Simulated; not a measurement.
# Photoemission of H-terminated C(111), part 4 of 4

Wanted: the XPS lines and the band structure of H-terminated C(111).

DFT, PBE, plane-wave PAW, scalar-relativistic; PAW set soft_1.

So far, gap on the k-mesh (eV): step 2 (relaxing the atoms) 2.77; step 3 (bands by layer) 2.77.

**5. Z+1 stand-in on atom 8**

System of this step: H8C23N. The cell holds 32 atoms: 8 H, 23 C and 1 N. Cell: a = 5.044 Å, b = 5.044 Å, c = 20.764 Å, α = 90.0°, β = 90.0°, γ = 60.0°. It derives from C. Regions: ad, 4 atoms (4 H); L1, 4 atoms (3 C and 1 N); L2, 4 atoms (4 C); L3, 4 atoms (4 C); mid, 4 atoms (4 C); rest, 12 atoms (8 C and 4 H). Vacuum lies along c.

The same swap on atom 8.

The input, input.yaml:

```yaml
crystal:
  lattice:
    - [5.044499777, 0.0, 0.0]
    - [2.5222498885, 4.3686649563, 0.0]
    - [0.0, 0.0, 20.7636689229]
  atoms:
    - { symbol: H, position: [0.0, 0.0, 0.66631901] }
    - { symbol: H, position: [0.5, 0.0, 0.66631901] }
    - { symbol: H, position: [0.0, 0.5, 0.66631901] }
    - { symbol: H, position: [0.5, 0.5, 0.66631901] }
    - { symbol: C, position: [0.0, 0.0, 0.6129100358] }
    - { symbol: C, position: [0.5, 0.0, 0.6129100358] }
    - { symbol: C, position: [0.0, 0.5, 0.6129100358] }
    - { symbol: "N", position: [0.5, 0.5, 0.6129100358] }
    - { symbol: C, position: [0.8333333333, 0.3333333333, 0.5893934123] }
    - { symbol: C, position: [0.3333333333, 0.3333333333, 0.5893934123] }
    - { symbol: C, position: [0.8333333333, 0.8333333333, 0.5893934123] }
    - { symbol: C, position: [0.3333333333, 0.8333333333, 0.5893934123] }
    - { symbol: C, position: [0.8333333333, 0.3333333333, 0.5146219578] }
    - { symbol: C, position: [0.3333333333, 0.3333333333, 0.5146219578] }
    - { symbol: C, position: [0.8333333333, 0.8333333333, 0.5146219578] }
    - { symbol: C, position: [0.3333333333, 0.8333333333, 0.5146219578] }
    - { symbol: C, position: [0.1666666667, 0.1666666667, 0.489840037] }
    - { symbol: C, position: [0.6666666667, 0.1666666667, 0.489840037] }
    - { symbol: C, position: [0.1666666667, 0.6666666667, 0.489840037] }
    - { symbol: C, position: [0.6666666667, 0.6666666667, 0.489840037] }
    - { symbol: C, position: [0.1666666667, 0.1666666667, 0.415381893] }
    - { symbol: C, position: [0.6666666667, 0.1666666667, 0.415381893] }
    - { symbol: C, position: [0.1666666667, 0.6666666667, 0.415381893] }
    - { symbol: C, position: [0.6666666667, 0.6666666667, 0.415381893] }
    - { symbol: C, position: [0.0, 0.0, 0.390586078] }
    - { symbol: C, position: [0.5, 0.0, 0.390586078] }
    - { symbol: C, position: [0.0, 0.5, 0.390586078] }
    - { symbol: C, position: [0.5, 0.5, 0.390586078] }
    - { symbol: H, position: [0.0, 0.0, 0.337127317] }
    - { symbol: H, position: [0.5, 0.0, 0.337127317] }
    - { symbol: H, position: [0.0, 0.5, 0.337127317] }
    - { symbol: H, position: [0.5, 0.5, 0.337127317] }
kpoints:
  mp_grid: { grid: [6, 6, 1] }
scf:
  occupations: { method: fermi_dirac, width: 0.02 }
  n_extra_bands: 25
hamiltonian:
  xc: pbe
  pseudopotentials: { kind: paw, paw: { folder: soft_1 } }
output:
  forces: true
  write_potential: true
  volumetric_format: []
efield:
  axis: 3
  dipole_correction: true
```

Launch:

```sh
$ dft run input.yaml --threads 4 --pin off --max-ram 11264MiB --backend cpu --events-out ev --progress --plain --runs-dir out
```

Numbers of over 12 decimals in the logs are rounded to 6 here.

Log:

```text
[...]
Crystal: 32 atoms, lattice volume = 457.584 Å³
Basis set: ecut = 420 eV, 9015 PW (Γ), exchange–correlation on 72×72×288 points (8 copies of the dense FFT grid, shifted against one another)
Bands: 78, of which v1, the nominal top of the filled ones, is band 53 counted from 1 (52 counted from 0)
Symmetry: 6 space group operations
[...]
k-point 1: bands = [... 49 lower, -1.6632, -0.8714, -0.4170, 3.7612, 4.0423, 4.1006, 5.2510, 5.6393, ... 21 higher]
  k-point 2: bands = [... 49 lower, -2.4088, -1.7413, -1.0797, 4.0294, 4.3198, 4.4537, 5.4475, 5.8403, ... 21 higher]
  k-point 6: bands = [... 49 lower, -2.0987, -2.0353, -1.9234, 4.3664, 5.3421, 5.6459, 5.6824, 5.6907, ... 21 higher]
[key lines of the parts left out:]
SCF converged after 25 iterations
Free energy (F): -6278.283669 eV
Fermi energy:    4.027481 eV
Dipole field:    D = -0.061436 V/Å  (p = -0.155359 e·Å, saw-weighted, corrected)
Work function:   Φ+ = 3.1297 eV   Φ− = 1.8524 eV (in doubt: plateau slope 1.4e-2 eV/Å)
```

Wall time 19 s (4 threads of Intel Xeon at 2.70GHz, shared host); peak memory 1.1 GiB.

**6. Z+1 stand-in on atom 9**

System of this step: H8C23N. The cell holds 32 atoms: 8 H, 23 C and 1 N. Cell: a = 5.044 Å, b = 5.044 Å, c = 20.764 Å, α = 90.0°, β = 90.0°, γ = 60.0°. It derives from C. Regions: ad, 4 atoms (4 H); L1, 4 atoms (4 C); L2, 4 atoms (1 N and 3 C); L3, 4 atoms (4 C); mid, 4 atoms (4 C); rest, 12 atoms (8 C and 4 H). Vacuum lies along c.

The same swap on atom 9.

input.yaml, as its differences from that of step 5:

```diff
@@ -13,4 +13,4 @@
     - { symbol: C, position: [0.0, 0.5, 0.6129100358] }
-    - { symbol: "N", position: [0.5, 0.5, 0.6129100358] }
-    - { symbol: C, position: [0.8333333333, 0.3333333333, 0.5893934123] }
+    - { symbol: C, position: [0.5, 0.5, 0.6129100358] }
+    - { symbol: "N", position: [0.8333333333, 0.3333333333, 0.5893934123] }
     - { symbol: C, position: [0.3333333333, 0.3333333333, 0.5893934123] }
```

Log:

```text
[...]
Crystal: 32 atoms, lattice volume = 457.584 Å³
Basis set: ecut = 420 eV, 9015 PW (Γ), exchange–correlation on 72×72×288 points (8 copies of the dense FFT grid, shifted against one another)
Bands: 78, of which v1, the nominal top of the filled ones, is band 53 counted from 1 (52 counted from 0)
Symmetry: 6 space group operations
[...]
k-point 1: bands = [... 49 lower, -1.6115, -0.7505, -0.2970, 3.8921, 3.9470, 4.2636, 5.3111, 5.7637, ... 21 higher]
  k-point 2: bands = [... 49 lower, -2.2908, -1.6762, -0.9637, 4.2695, 4.4124, 4.6230, 5.4048, 5.8735, ... 21 higher]
  k-point 6: bands = [... 49 lower, -2.2044, -1.8392, -1.8239, 5.2712, 5.3843, 5.6317, 5.7823, 5.8412, ... 21 higher]
[key lines of the parts left out:]
SCF converged after 21 iterations
Free energy (F): -6277.972520 eV
Fermi energy:    4.232474 eV
Dipole field:    D = -0.025722 V/Å  (p = -0.065045 e·Å, saw-weighted, corrected)
Work function:   Φ+ = 2.5032 eV (in doubt: plateau slope 1.3e-2 eV/Å)   Φ− = 1.9687 eV (in doubt: plateau slope 1.5e-2 eV/Å)
```

Elapsed: 17 s, on 4 threads; peak memory 1.1 GiB.

Numbers from this step:

* free energy: -6277.9725 eV
* energy at zero smearing: -6277.9679 eV
* smearing term TS: 0.009159 eV
* Fermi energy: 4.232 eV

**7. Z+1 stand-in on atom 17**

System of this step: H8C23N. The cell holds 32 atoms: 8 H, 23 C and 1 N. Its edges and angles: a = 5.044 Å, b = 5.044 Å, c = 20.764 Å, α = 90.0°, β = 90.0°, γ = 60.0°. It derives from C. Regions: ad, 4 atoms (4 H); L1, 4 atoms (4 C); L2, 4 atoms (4 C); L3, 4 atoms (4 C); mid, 4 atoms (1 N and 3 C); rest, 12 atoms (8 C and 4 H). Vacuum lies along c.

The same swap on atom 17.

input.yaml, as its differences from that of step 6:

```diff
@@ -14,3 +14,3 @@
     - { symbol: C, position: [0.5, 0.5, 0.6129100358] }
-    - { symbol: "N", position: [0.8333333333, 0.3333333333, 0.5893934123] }
+    - { symbol: C, position: [0.8333333333, 0.3333333333, 0.5893934123] }
     - { symbol: C, position: [0.3333333333, 0.3333333333, 0.5893934123] }
@@ -22,3 +22,3 @@
     - { symbol: C, position: [0.3333333333, 0.8333333333, 0.5146219578] }
-    - { symbol: C, position: [0.1666666667, 0.1666666667, 0.489840037] }
+    - { symbol: "N", position: [0.1666666667, 0.1666666667, 0.489840037] }
     - { symbol: C, position: [0.6666666667, 0.1666666667, 0.489840037] }
```

Log:

```text
[...]
Crystal: 32 atoms, lattice volume = 457.584 Å³
Basis set: ecut = 420 eV, 9015 PW (Γ), exchange–correlation on 72×72×288 points (8 copies of the dense FFT grid, shifted against one another)
Bands: 78, of which v1, the nominal top of the filled ones, is band 53 counted from 1 (52 counted from 0)
Symmetry: 6 space group operations
[...]
k-point 1: bands = [... 49 lower, -1.4594, -1.1176, -0.6610, 3.9184, 3.9953, 4.2403, 5.1771, 5.5861, ... 21 higher]
  k-point 2: bands = [... 49 lower, -2.1905, -1.7937, -1.3113, 4.2654, 4.4607, 4.5523, 5.4998, 5.8229, ... 21 higher]
  k-point 6: bands = [... 49 lower, -2.3530, -2.0654, -1.9607, 5.3947, 5.4543, 5.6441, 5.7468, 5.7683, ... 21 higher]
[key lines of the parts left out:]
SCF converged after 17 iterations
Free energy (F): -6278.008742 eV
Fermi energy:    4.227410 eV
Dipole field:    D = 0.006362 V/Å  (p = 0.016087 e·Å, saw-weighted, corrected)
Work function:   Φ+ = 2.2183 eV (in doubt: plateau slope 1.8e-2 eV/Å)   Φ− = 2.3515 eV (in doubt: plateau slope 1.3e-2 eV/Å)
```

It took 16 s on 4 threads; peak memory 1.1 GiB.

This step gave:

- free energy: -6278.0087 eV
- energy at zero smearing: -6278.0048 eV
- smearing term TS: 0.007876 eV
- Fermi energy: 4.227 eV

**8. Shifts from the Z+1 runs**

An atom with a screened core hole acts like the next element, so the difference of two such total energies is the shift between the two sites; positive is more bound. Shifts count from the last listed atom of each element.

```csv
atom,region,replaced by,shell meant,free energy (eV),shift (eV)
C5,layer 1,N,1s,-6278.284,-0.27
C8,layer 1,N,1s,-6278.284,-0.27
C9,layer 2,N,1s,-6277.973,+0.04
C17,middle,N,1s,-6278.009,+0.00
```

The stand-in's nearest image is 5.0 Å away. The method gives no absolute levels and the same shift for every shell of an atom. Sites with equal energies can be equivalent by symmetry.

**9. Results**

```yaml
ionisation_potential: 3.73 eV
electron_affinity_kohn_sham: 0.96 eV
c_core_shifts_among_the_listed_atoms_from_the_last_listed_one: -0.27 to +0.04 eV
```

What this shows: The valence top of H-terminated C(111) lies 3.73 eV below the vacuum and the lowest empty level 0.96 eV. No level with weight over 0.3 between −3.0 and 3.0 eV at the labelled points has over 60 % of its weight in the top region and under 6 % in the middle, the test used here for a surface state; levels near these limits can still be surface states of a thicker slab. Core shifts by the Z+1 route: C -0.27 to +0.04 eV. Among the sites run, the most bound C 1s level is that of C9 (layer 2), bonded to 4 C; the least bound, 0.31 eV shallower, that of C5 (layer 1), tied with C8, bonded to 3 C and 1 H. With the next element in place the extra electron enters the lowest empty band of the cell, and its attraction to the stand-in enters the order. At 21.2 eV the valence spectrum has its highest listed peaks within 10.8 eV at 3.0 eV (C 2p), 4.5 eV (C 2p), 6.0 eV (C 2p), 7.5 eV (C 2p) and 10.3 eV (C 2p). At 1486.7 eV the valence spectrum has its highest listed peaks within 21.9 eV at 10.9 eV (C 2s), 11.5 eV (C 2s), 13.6 eV (C 2s), 14.6 eV (C 2s) and 15.7 eV (C 2s). The shell named is the one with most of the intensity, cross sections included, not always the one with most states there. The slab's own atoms span 4.6 Å, so bulk bands appear as a few quantum-well levels, and states of the two faces can mix. The program warns of density or levels in the vacuum in some of these runs, so vacuum levels and energy differences can be a little off. The affinity uses the Kohn–Sham gap, which is too small, so the true affinity is lower and the true ionisation potential usually higher.

[Logs are printed without paths, hosts, clocks, repeated set-up lines and the standing remarks that a program may print on its own settings, such as how far it seeks lower states.]

[Hosts, paths, dates, database ids (printed as entryN), source tags and the programs' standing remarks are cut or masked in the printed files.]

[Maps of the electrostatic potential energy from the program leave out the sawtooth potential of an applied field or a dipole correction, so their vacuum need not be flat; work functions include it.]
